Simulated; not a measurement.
# One crystal, many levels of theory: Si2As4W (MoSi2N4-type monolayer), part 2 of 2

Wanted: a ladder of band gaps for Si2As4W (MoSi2N4-type monolayer), from density functionals to G0W0.

Density functionals, hybrids and G0W0, plane waves, PAW. Known limits of the many-body steps: finite bands, screening cutoff and k mesh; no spin-orbit coupling in G0W0; screening cutoff under 40 eV in some runs; crude mesh.

So far. Step 4 (HSE06 on the 6×6×1 mesh): Over mesh and listed points the gap is 0.779 eV, direct, at k = (0.333, 0.333, 0.000). HSE06 against LDA: 0.779 − 0.503 = +0.276 eV, with the same mesh, files and cutoff, and both edges at the same k points. The program's warnings for this run: metallic iterate. Step 5 (PBE0 on the 6×6×1 mesh): Over mesh and listed points the gap is 1.349 eV, direct, at k = (0.333, 0.333, 0.000).

In doubt: masses and optical values from hybrid runs of this build are listed as unsure (step 7), which bears on the screening that GW takes from such a start.

## 6. G0W0@LDA, 6×6×1 mesh, 556 empty bands, screening to 65 eV, PAW set soft_1 files

G0W0 replaces the xc potential by a self-energy built once from the orbitals of the start. Levels are corrected in the window of bands that the input names, at points of the mesh.

This step: G0W0 on LDA, plane waves, PAW; PAW set soft_1.

The input, input.yaml:

```yaml
crystal:
  lattice:
    - [3.5515699494, 0.0, 0.0]
    - [-1.7757849747, 3.0757497995, 0.0]
    - [0.0, 0.0, 42.8]
  atoms:
    - { symbol: W, position: [0.0, 0.0, 0.5] }
    - { symbol: As, position: [0.3333333333, 0.6666666667, 0.5345136757] }
    - { symbol: As, position: [0.3333333333, 0.6666666667, 0.4654863243] }
    - { symbol: Si, position: [0.3333333333, 0.6666666667, 0.5886517272] }
    - { symbol: Si, position: [0.3333333333, 0.6666666667, 0.4113482728] }
    - { symbol: As, position: [0.6666666667, 0.3333333333, 0.6143724848] }
    - { symbol: As, position: [0.6666666667, 0.3333333333, 0.3856275152] }
  periodic: [true, true, false]
kpoints:
  mp_grid: { grid: [6, 6, 1] }
hamiltonian:
  xc: lda
  pseudopotentials: { kind: paw, paw: { folder: soft_1 }, xc_functional: pbe }
scf:
  occupations: { method: fixed }
  convergence: { dr2_threshold: 1.0e-10 }
gw:
  n_empty_bands: 556
  ecut_chi: 65.0
  qp_bands: [v2, c2]
  qp_kpoints: band_edges
  screening: { model: contour_deformation }
```

The run is started by

```sh
$ dft run input.yaml --threads 4 --pin off --max-ram 17510MiB --backend cpu --events-out ev --progress --plain --runs-dir out
```

Numbers of over 12 decimals in the logs are rounded to 6 here.

The log of the run:

```text
[...]
Crystal: 7 atoms, lattice volume = 467.536 Å³
Basis set: ecut = 420 eV, 9017 PW (Γ)
Bands: 50, of which v1, the nominal top of the filled ones, is band 41 counted from 1 (40 counted from 0)
Symmetry: 12 space group operations
[...]
k-points: 7 of 36 (time reversal used)
[...]
5    43     -3.2964   -13.8767    -3.9837   -18.7739  0.6354    -2.6853    -2.3829  root ?
     6    40     -6.9061   -15.4489     1.7228   -13.5854  0.6659    -7.0501    -7.0468  root
     6    41     -4.8768   -18.2790     0.0785   -18.5508  0.6708    -4.5381    -4.5265  root
     6    42     -4.3741   -14.8146    -3.3414   -18.6148  0.6671    -3.7988    -3.9153  root ?
     6    43     -3.8122   -11.9340    -3.9285   -16.3405  0.6819    -3.2178    -3.3343  root ?
[key lines of the parts left out:]
SCF converged after 14 iterations
Free energy (F): -30442.722323 eV
Fermi energy:    -4.876832 eV
```

Elapsed: 16 min, on 4 threads of Arm Neoverse V1, shared host; peak memory 7.2 GiB.

This step gave:

```
bands summed                                    : 597
plane waves in the screening matrix             : 579
G0W0 gap over the corrected points              : 0.6112 eV
k of the valence top                            : 0.3333, 0.3333, 0
k of the conduction bottom                      : 0.3333, 0.3333, 0
starting gap on the mesh                        : 0.5027 eV
Z at the valence top                            : 0.6708
Z at the conduction bottom                      : 0.6671
least direct G0W0 gap over the corrected points : 0.6112 eV
```

Over 6 of 7 irreducible mesh points the G0W0 gap is 0.611 eV, direct, at k = (0.333, 0.333, 0.000). The LDA gap of this run on the mesh is 0.503 eV. The two states that bound the G0W0 gap lie that far apart at the start, so the correction of the gap is 0.611 − 0.503 = +0.108 eV. The program marks 8 of the 24 corrected levels as in doubt (energies apart, Σc rises), among them the conduction bottom.

## 7. G0W0@HSE06, 6×6×1 mesh, 258 empty bands, screening to 39 eV, PAW set soft_1 files

This step: G0W0 on HSE06, plane waves, PAW; PAW set soft_1.

Changes to input.yaml since step 6:

```diff
@@ -17,10 +17,9 @@
 hamiltonian:
-  xc: lda
-  pseudopotentials: { kind: paw, paw: { folder: soft_1 }, xc_functional: pbe }
+  xc: hse06
+  pseudopotentials: { kind: paw, paw: { folder: soft_1 } }
 scf:
   occupations: { method: fixed }
-  convergence: { dr2_threshold: 1.0e-10 }
 gw:
-  n_empty_bands: 556
-  ecut_chi: 65.0
+  n_empty_bands: 258
+  ecut_chi: 39.0
   qp_bands: [v2, c2]
```

The log of the run:

```text
[...]
Crystal: 7 atoms, lattice volume = 467.536 Å³
Basis set: ecut = 420 eV, 9017 PW (Γ)
Bands: 50, of which v1, the nominal top of the filled ones, is band 41 counted from 1 (40 counted from 0)
Symmetry: 12 space group operations
[...]
k-points: 7 of 36 (time reversal used)
[...]
1    43     -2.4228    -9.6771    -3.5062   -13.5705  0.7375    -2.0176    -2.0357  root
[...]
5    43     -2.7515   -13.4459    -3.7757   -17.6816  0.7721    -2.2275    -2.2917  root
     6    40     -7.3017   -15.4414     1.8906   -13.7465  0.7182    -7.1085    -7.1060  root
     6    41     -4.8689   -18.1591     0.4061   -18.2169  0.7237    -4.4157    -4.4050  root
     6    42     -4.0903   -14.7111    -2.7782   -18.0298  0.7206    -3.4998    -3.5497  root ?
     6    43     -3.2834   -11.6088    -3.4216   -15.4838  0.7325    -2.8025    -2.8300  root
[key lines of the parts left out:]
Free energy (F): -31088.820385 eV
Fermi energy:    -4.868938 eV
```

Elapsed: 12 min, on 4 threads; peak memory 11 GiB; 46 min of CPU time.

This step gave:

| Item | Value |
| --- | --- |
| bands summed | 299 |
| plane waves in the screening matrix | 241 |
| G0W0 gap over the corrected points | 0.8553 eV |
| k of the valence top | 0.3333, 0.3333, 0 |
| k of the conduction bottom | 0.3333, 0.3333, 0 |
| starting gap on the mesh | 0.7786 eV |
| Z at the valence top | 0.7237 |
| Z at the conduction bottom | 0.7206 |
| least direct G0W0 gap over the corrected points | 0.8553 eV |

Over 6 of 7 irreducible mesh points the G0W0 gap is 0.855 eV, direct, at k = (0.333, 0.333, 0.000). The HSE06 gap of this run on the mesh is 0.779 eV. The two states that bound the G0W0 gap lie that far apart at the start, so the correction of the gap is 0.855 − 0.779 = +0.076 eV. G0W0@HSE06 against G0W0@LDA with 299 bands (a further run, in the table below): 0.855 − 0.863 = −0.008 eV, with the same mesh, files and cutoffs, and both edges at the same k points. The program doubts an edge level of G0W0@LDA with 299 bands (6×6×1, soft_1 PAW). The program doubts an edge level of G0W0@HSE06 with 299 bands (6×6×1, soft_1 PAW). The program's warnings for this run: metallic iterate. The program marks 1 of the 24 corrected levels as in doubt (Σc rises), among them the conduction bottom.

## 8. All levels together

Each gap is the least one over the points named; times are wall times on shared hosts, not benchmarks. A G0W0 time includes the run's own self-consistent start. Runs with listed points see these and the mesh alone, so an edge that moves elsewhere is missed. Rows marked * are further runs, not shown as steps, whose inputs differ from the G0W0 step on the same start in the columns given; solver thresholds can differ too. Rows marked ? have an edge level that the program doubts.

```
      level   mesh       files, cutoff  bands summed, screening                            points  gap (eV)            valence top      conduction bottom  least direct gap (eV)     time
        LDA  6×6×1  soft_1 PAW, 420 eV                        -                     mesh and path     0.503  (0.333, 0.333, 0.000)  (0.333, 0.333, 0.000)                  0.503     15 s
    LDA+SOC  9×9×1  soft_1 PAW, 420 eV                        -                     mesh and path     0.230  (0.333, 0.333, 0.000)  (0.333, 0.333, 0.000)                  0.230  3.3 min
      HSE06  6×6×1  soft_1 PAW, 420 eV                        -            mesh and listed points     0.779  (0.333, 0.333, 0.000)  (0.333, 0.333, 0.000)                  0.779    3 min
       PBE0  6×6×1  soft_1 PAW, 420 eV                        -            mesh and listed points     1.349  (0.333, 0.333, 0.000)  (0.333, 0.333, 0.000)                  1.349  2.8 min
 G0W0@LDA*?  6×6×1  soft_1 PAW, 420 eV             132, 19.5 eV    6 of 7 irreducible mesh points     0.871  (0.333, 0.333, 0.000)  (0.333, 0.333, 0.000)                  0.871     67 s
 G0W0@LDA*?  6×6×1  soft_1 PAW, 420 eV               299, 39 eV    6 of 7 irreducible mesh points     0.863  (0.333, 0.333, 0.000)  (0.333, 0.333, 0.000)                  0.863  3.4 min
  G0W0@LDA?  6×6×1  soft_1 PAW, 420 eV               597, 65 eV    6 of 7 irreducible mesh points     0.611  (0.333, 0.333, 0.000)  (0.333, 0.333, 0.000)                  0.611   16 min
  G0W0@LDA*  9×9×1  soft_1 PAW, 420 eV               299, 39 eV  10 of 12 irreducible mesh points     0.844  (0.333, 0.333, 0.000)  (0.333, 0.333, 0.000)                  0.844   12 min
 G0W0@LDA*?  3×3×1  soft_1 PAW, 420 eV               299, 39 eV     all 3 irreducible mesh points     0.283  (0.333, 0.333, 0.000)  (0.333, 0.333, 0.000)                  0.283     51 s
G0W0@HSE06?  6×6×1  soft_1 PAW, 420 eV               299, 39 eV    6 of 7 irreducible mesh points     0.855  (0.333, 0.333, 0.000)  (0.333, 0.333, 0.000)                  0.855   12 min
```

## 9. Outcome

```json
{"LDA, over mesh and path": "0.503 eV", "LDA+SOC, over mesh and path": "0.230 eV", "HSE06, over mesh and listed points": "0.779 eV", "PBE0, over mesh and listed points": "1.349 eV", "G0W0@LDA (597 bands, 6×6×1), over 6 of 7 irreducible mesh points": "0.611 eV", "G0W0@HSE06, over 6 of 7 irreducible mesh points": "0.855 eV", "known limits": "finite bands, screening cutoff and k mesh; no spin-orbit coupling in G0W0; screening cutoff under 40 eV in some runs; crude mesh"}
```

The rows run from 0.230 eV (LDA+SOC) to 1.349 eV (PBE0). They differ in mesh, bands and screening cutoff of G0W0 and the points over which the gap was sought as well as in level, so only pairs that share these are like for like. HSE06 against LDA: 0.779 − 0.503 = +0.276 eV, with the same mesh, files and cutoff, and both edges at the same k points. PBE0 against HSE06: 1.349 − 0.779 = +0.570 eV, with the same mesh, files and cutoff, and both edges at the same k points. G0W0@HSE06 against G0W0@LDA with 299 bands: 0.855 − 0.863 = −0.008 eV, with the same mesh, files and cutoffs, and both edges at the same k points. The program doubts an edge level of G0W0@LDA with 299 bands (6×6×1, soft_1 PAW). The program doubts an edge level of G0W0@HSE06 with 299 bands (6×6×1, soft_1 PAW). G0W0@LDA (597 bands, 6×6×1) moves the gap of its own start on the mesh by 0.611 − 0.503 = +0.108 eV, between the same two levels. Both edges that LDA shows over mesh and path lie at k points where levels were corrected. Levels at other points were not corrected, so a lower G0W0 gap elsewhere in the zone is not ruled out. G0W0@HSE06 moves the gap of its own start on the mesh by 0.855 − 0.779 = +0.076 eV, between the same two levels. Both edges that HSE06 shows over mesh and listed points lie at k points where levels were corrected. Levels at other points were not corrected, so a lower G0W0 gap elsewhere in the zone is not ruled out. What spin-orbit coupling does to the G0W0 levels was not computed, so no sum with the G0W0 gap is formed. For G0W0@LDA: from 132 bands and 19.5 eV to 597 bands and 65 eV the gap moves by 0.611 − 0.871 = −0.260 eV (rung by rung 0.871, 0.863, 0.611 eV); bands and screening cutoff rise together, so their parts are not told apart. An edge row is in doubt in the runs with 132, 299 and 597 bands, so no limit is drawn and it is not known. The other G0W0 rows are shown at one basis each (299 bands), so their distance from the limit is not known here. With the 9×9×1 mesh in place of the 6×6×1 mesh and all else as in the G0W0@LDA row with 299 bands, the gap differs by 0.844 − 0.863 = −0.019 eV, and that of the start by 0.508 − 0.503 = +0.005 eV. The program doubts an edge level of G0W0@LDA with 299 bands (6×6×1, soft_1 PAW). With the 3×3×1 mesh in place of the 6×6×1 mesh and all else as in the G0W0@LDA row with 299 bands, the gap differs by 0.283 − 0.863 = −0.580 eV, and that of the start by 0.454 − 0.503 = −0.049 eV. The program doubts an edge level of G0W0@LDA with 299 bands (3×3×1, soft_1 PAW). The program doubts an edge level of G0W0@LDA with 299 bands (6×6×1, soft_1 PAW). For G0W0@LDA (597 bands, 6×6×1): the program marks 8 of the 24 corrected levels as in doubt (energies apart, Σc rises), among them the conduction bottom. For G0W0@HSE06: the program's warnings for this run: metallic iterate. The program marks 1 of the 24 corrected levels as in doubt (Σc rises), among them the conduction bottom. The G0W0 runs are scalar-relativistic. G0W0 is shown with one set of atomic data (soft_1 PAW), so the error from the files is not known here. A screening cutoff under 40 eV is crude: G0W0@HSE06 with 299 bands at 39 eV, G0W0@LDA with 132 bands at 19.5 eV and G0W0@LDA with 299 bands at 39 eV. The 3×3×1 mesh is crude for this cell: the images of its supercell lie only 11 Å apart.

[Paths, hosts, dates, memory and timing lines, banners, echoed tables and standing remarks are left out of the program output.]

[Logs are printed without paths, hosts, clocks, repeated set-up lines and the standing remarks that a program may print on its own settings, such as how far it seeks lower states.]

[Runs of the session that timed out or met a known fault of the program may be left out.]

[Cells called generated may have been cut or substituted from an entry of the Crystallography Open Database or the Materials Project.]

[Hosts, paths, dates, database ids (printed as entryN), source tags and the programs' standing remarks are cut or masked in the printed files.]
